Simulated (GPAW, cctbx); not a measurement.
## TlCu: deformation density and structure factors from DFT

Aim: compute the bonding part of the density of TlCu, find which reflections carry it, and see how it biases an ordinary refinement.

The cell comes from substitution in a known structure type and wasn't matched to any measured phase. All numbers below are calculated.

### 1. Relax the structure

The density hangs on the geometry, so cell and atoms are relaxed first, with the symmetry held. The cutoff is set higher than for the density because stress converges slowly with plane waves.

Settings: GPAW 26.7.0, PBE, 570 eV, 5×5×5 k-points, Fermi–Dirac width 0.1 eV, BFGS to 0.03 eV/Å.

```text
cell
1.0
     0.000000000    3.216000000    3.216000000
     3.216000000    0.000000000    3.216000000
     3.216000000    3.216000000    0.000000000
Tl Cu
2 2
Direct
0.250000000 0.250000000 0.250000000
0.000000000 0.000000000 0.000000000
0.750000000 0.750000000 0.750000000
0.500000000 0.500000000 0.500000000
```

```console
$ OMP_NUM_THREADS=1 mpirun -n 4 gpaw python run.py > gpaw.log
```

```text
BFGS:    0       -9.638704        2.076100
BFGS:    1       -9.811289        1.797332
BFGS:    2      -10.352581        0.675165
BFGS:    3      -10.468314        0.190565
BFGS:    4      -10.480317        0.030180
BFGS:    5      -10.480697        0.000264
cell  4.9172 4.9172 4.9172  60.00 60.00 60.00
volume 84.067 A^3, largest force 0.000 eV/A, largest stress 0.00 GPa
```

The cell moved far, while the k-mesh and basis were chosen for the start, so the final shape may be somewhat biased.

After 5 steps the volume has changed by +26.4 % and the energy by -0.842 eV; the largest stress left is 0.00 GPa. It took 35 s on 4 cores of Intel(R) Xeon(R) Platinum 8375C CPU @ 2.90GHz (Ice Lake) (shared host), peak memory 0.86 GiB.

Relaxed structure: Fd-3m (no. 227, origin choice 1), a = 6.9539 Å, b = 6.9539 Å, c = 6.9539 Å, α = 90.00°, β = 90.00°, γ = 90.00°.

| atom | mult. | x | y | z |
| --- | --- | --- | --- | --- |
| Tl1 | 8 | 1/4 | 1/4 | 3/4 |
| Cu1 | 8 | 1/4 | 3/4 | 3/4 |

### 2. Density and charge transfer

X-rays see the whole electron density, so the PAW density is rebuilt with its core regions. Subtracting spherical free atoms from the same code cancels the cores and leaves the deformation density Δρ, the part due to bonding.

Settings: PBE, 450 eV, 6×6×6 k-points, Fermi–Dirac width 0.1 eV; primitive cell of 4 atoms.

```console
$ OMP_NUM_THREADS=1 mpirun -n 4 gpaw python run.py > gpaw.log
```

```text
|iter:   1|       0s |  -11.646822 | -0.13 |       |
|iter:   2|       0s |  -10.941664 | -1.87 | -1.16 |
|iter:   3|       1s |  -10.454326 | -1.74 | -1.30 |
...
|iter:  10|       3s |  -10.364938c| -6.61 | -4.13c|
|iter:  11|       4s |  -10.364930c| -7.28 | -4.36c|
|iter:  12|       4s |  -10.364929c| -7.96c| -5.19c|
```

```text
grid (50, 50, 50)  electrons 220.000  moved by bonding 0.594 e
deformation density beyond 0.5 A of the nuclei: max 0.022, min -0.090 e/A^3
atom        x       y       z   Voronoi charge  moment
Tl1    0.7500  0.7500  0.7500      0.016       0.00
Tl2    0.5000  0.5000  0.5000      0.031       0.00
Cu3    0.2500  0.2500  0.2500     -0.032       0.00
Cu4    0.0000  0.0000  0.0000     -0.014       0.00
mean inner potential of superposed free atoms 20.649 V
total magnetic moment 0.000 muB
```

Deformation density in a plane through the shortest contact of the Tl atom at the origin, in 0.01 e/Å³ (clipped at ±99); x from -1.6 to 4.6 Å, y from 2.4 down to -2.4 Å:

```text
 -4  -1   1   2   0  -5 -11  -4  -3   1   1   0  -3  -1   0  -2
 -1   0   1   2   1   0  -2  -2   0   1   1   1  -1  -3  -3  -3
  1   1   1   1   2   2   1   1   1   1   1   1   1   1   0   0
  1   1   0   0   0   1   1   1   1   0   0   0   1   1   1   1
  1   1  -1  -4  -3  -3   0   1   1  -1  -3  -3  -3  -1   1   1
  2   0  -3   0   .  -1  -3   1   1  -3  -1   .  -1  -3   0   2
  2   0  -3   .   .  -1  -3   1   1  -3  -1   .   .  -3   0   2
  2   0  -3  -1   .  -1  -3   1   1  -3  -1   .   0  -3   0   2
  1   1  -1  -3  -3  -4  -1   1   1   0  -3  -3  -4  -1   1   1
  1   1   1   1   0   0   0   1   1   1   1   0   0   0   1   1
  0   0   1   1   1   1   1   1   1   1   2   2   1   1   1   1
 -3  -3  -3  -1   0   1   1   0  -2  -2   0   1   1   1   0  -1
 -2   0  -1  -3   0   1   1  -3  -4 -11  -5   0   2   1  -1  -4
```

Atoms in or within 0.15 Å of the plane: Tl (0.0, 0.0), Tl (3.0, 0.0) Å. Dots mark points within about 0.45 Å of a nucleus; large values next to them are atomic features.

Hardly any net charge crosses the Voronoi midplanes, which need not mean no transfer: free-atom tails already reach into the neighbours' cells. Along the shortest contact from the Tl atom at the map's origin, Tl–Tl at 3.01 Å, Δρ is +0.02 e/Å³ at the midpoint: little piles up between the atoms, as is usual in a metallic crystal, which this run finds. At the midpoints of other shortest contacts it is +0.02 (Tl–Cu, 3.01 Å) e/Å³. Point values carry grid noise of about 0.01 e/Å³. The run needed 12 iterations, 10 s.

### 3. From the density to structure factors

The Fourier components of Δρ, added to those of the free atoms, give the static X-ray structure factors; the Mott–Bethe relation turns them into the Fourier components V of the potential that fast electrons feel.

```text
static structure factors of the conventional cell: F in electrons, V (Mott-Bethe) in volts
   h  k  l      d  |F| table  |F| free   |F| DFT   change   |V| free  |V| DFT  change %
   1  1  1  4.0148   275.303   275.509   275.611    0.101     4.097    4.075     -0.5
   0  2  2  2.4586   735.794   734.364   732.817   -1.547    11.999   12.127      1.1
   1  3  1  2.0967   246.644   247.394   247.833    0.440     2.802    2.776     -0.9
   2  2  2  2.0074     0.000     0.000     0.022    0.022     0.000    0.001        -
   0  4  0  1.7385   657.737   656.285   655.558   -0.728     9.216    9.246      0.3
   1  3  3  1.5953   229.565   230.075   230.491    0.417     2.223    2.209     -0.7
   2  4  2  1.4195   602.250   601.287   601.310    0.024     7.655    7.654     -0.0
   3  3  3  1.3383   217.463   217.642   217.863    0.222     1.868    1.862     -0.3
   1  5  1  1.3383   217.463   217.642   217.870    0.228     1.868    1.862     -0.3
   0  4  4  1.2293   559.596   559.039   559.205    0.166     6.611    6.608     -0.1
   1  5  3  1.1754   207.975   207.965   208.110    0.144     1.623    1.620     -0.2
   2  4  4  1.1590     0.000     0.000     0.013    0.013     0.000    0.000        -
   0  6  2  1.0995   525.339   525.064   525.155    0.092     5.849    5.847     -0.0
   3  5  3  1.0605   200.111   200.021   200.111    0.090     1.443    1.442     -0.1
```

The largest X-ray change is -1.55 e on 022, 0.2 % of |F|. For electrons V goes as (Z − F)/g², so a change of F counts against Z − F, which is small at low angle and wherever the atoms' terms cancel: |V| of 022 moves by +1.1 % (12.00 to 12.13 V) against -0.2 % in |F|. The last three rows change by 0.09 e or less, against 1.55 e at the top: the effect is concentrated at low angle. The tabulated Hartree–Fock atoms differ from the free DFT atoms by up to 1.45 e, so the choice of reference atom matters too.

### 4. The functional ladder

The same geometry is run with other functionals, to see whether the bonding signal is larger than the spread between approximations. Free atoms are LDA for LDA and PBE otherwise; meta-GGAs and hybrids keep PBE cores. Any other changed setting is in the row's label.

```csv
run,ΔF 022 (e),ΔF 040 (e),ΔF 131 (e),q(Cu) (e),moved (e),time
PBE,-1.547,-0.728,+0.440,-0.023,0.594,10 s
LDA,-1.544,-0.814,+0.434,-0.022,0.586,13 s
SCAN,-1.302,-0.661,+0.279,+0.007,0.513,23 s
```

At the base's settings ΔF(022) spans -1.547 to -1.302 e, a spread of 16 % of the PBE value; over the three listed reflections the spread is at most 37 %, so the sign holds and the size hangs on the functional. Times are from shared hosts.

### 5. Refining ordinary atoms against data with bonding

Routine crystallography fits spherical atoms. To see the bias, intensities are simulated from tabulated atoms plus the DFT change ΔF, so that bonding alone can misfit (2530 reflections of the full sphere, merged to the counts below, to 0.5 Å, 0.5 % proportional noise plus counting noise, assumed isotropic U as listed, Δρ smeared by the mean U) and refined with cctbx over different ranges.

| range | data | R1 | GooF | U Tl1 (true 0.0045) | U Cu1 (true 0.0066) | largest shift (Å) | Δρ max, min (e/Å³) |
| --- | --- | --- | --- | --- | --- | --- | --- |
| all data | 88 | 0.0015 | 1.02 | 0.0045 | 0.0066 | 0.0000 | 0.17, -0.19 |
| low resolution, d > 0.84 | 24 | 0.0016 | 1.31 | 0.0045 | 0.0066 | 0.0000 | 0.06, -0.11 |
| high order, d < 0.75 | 55 | 0.0014 | 0.89 | 0.0045 | 0.0066 | 0.0000 | 0.14, -0.12 |
| occupancies free, d > 0.7 | 36 | 0.0014 | 1.11 | 0.0045 | 0.0064 | 0.0000 | 0.10, -0.12 |

With all data GooF is 1.02, diluted by the many high-angle data; the misfit shows at low resolution; the top residual peak, near noise level, lies 1.12 Å from Cu and 2.36 Å from Tl. No U is off by more than 3 s.u. at low resolution. Symmetry fixes every coordinate, so the shifts are zero by construction. With Tl1 held at 1 and the scale free, the other occupancies refine to Cu1 0.996(0.002), within three s.u. of full.

### 6. Answer

Bonding moves 0.59 e in the primitive cell of TlCu and changes the structure factors of the conventional cell in the table above by at most 1.55 e (022, 0.2 %). The shortest bond, Tl–Tl, has Δρ = +0.02 e/Å³ at its midpoint, with no localised bond charge. At the base's settings ΔF(022) spans -1.547 to -1.302 e, a spread of 16 % of the PBE value; over the three listed reflections the spread is at most 37 %, so the sign holds and the size hangs on the functional. With all data GooF is 1.02, diluted by the many high-angle data. Limits: static density, frozen cores, no spin–orbit coupling.

[Outputs are excerpts: Python notices, other lines and further rows are left out; steps that failed or that the build refused (PBEsol, TPSS) are not shown.]

[Logs are printed without paths, hosts, clocks, repeated set-up lines and the standing remarks that a program may print on its own settings, such as how far it seeks lower states.]
